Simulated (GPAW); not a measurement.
Computed results, one entry a study.

## CO/Mo(110) in an electric field

The cell holds 6 atoms: 4 Mo, 1 C and 1 O. Its edges and angles: a = 2.728 Å, b = 2.728 Å, c = 23.518 Å, α = 90.0°, β = 90.0°, γ = 70.5°. Vacuum lies along c.

```yaml
method: GPAW, PAW setups; slab in vacuum (and 2 further levels or steps)
program: GPAW 26.7.0
settings_of_one_run: mode pw, cutoff 500 eV, PBE, k mesh (12, 12), fermi-dirac smearing, smearing width 0.1 eV, nbands 160, dipole on, probe 4.8 Å
cost: 9 runs, 73 min in all on 1 thread of Intel Xeon Platinum 8488C (Sapphire Rapids), shared host (the runs of this entry)
notes: This run has no spin polarisation, although Mo can carry a moment. The in-plane lattice was kept as typed, which isn’t the functional’s own and leaves some strain; spin-orbit coupling and temperature are left out.
work_function_upper_and_lower_face: 7.226 and 4.621 eV
dipole_along_the_normal: -0.101 e Å
induced_dipole_per_field: 0.462 e Å per V/Å
out_of_plane_polarisability_per_area_alpha_eps_0_a: 11.9 Å
```

The field induces 0.462 e Å per V/Å, a polarisable thickness α/(ε0 A) of 11.9 Å beside 9.49 Å between the outermost nuclei. A perfect conductor would give the distance between its two image planes; a dielectric of thickness t gives t(1 - 1/ε). The two faces differ by 2.6 eV, the step that the slab's dipole makes (e p/(ε0 A) gives 2.6 eV), so the dipole layer is needed.

[Logs are printed without paths, hosts, clocks, repeated set-up lines and the standing remarks that a program may print on its own settings, such as how far it seeks lower states.]

[Hosts, paths, dates, database ids (printed as entryN), source tags and the programs' standing remarks are cut or masked in the printed files.]
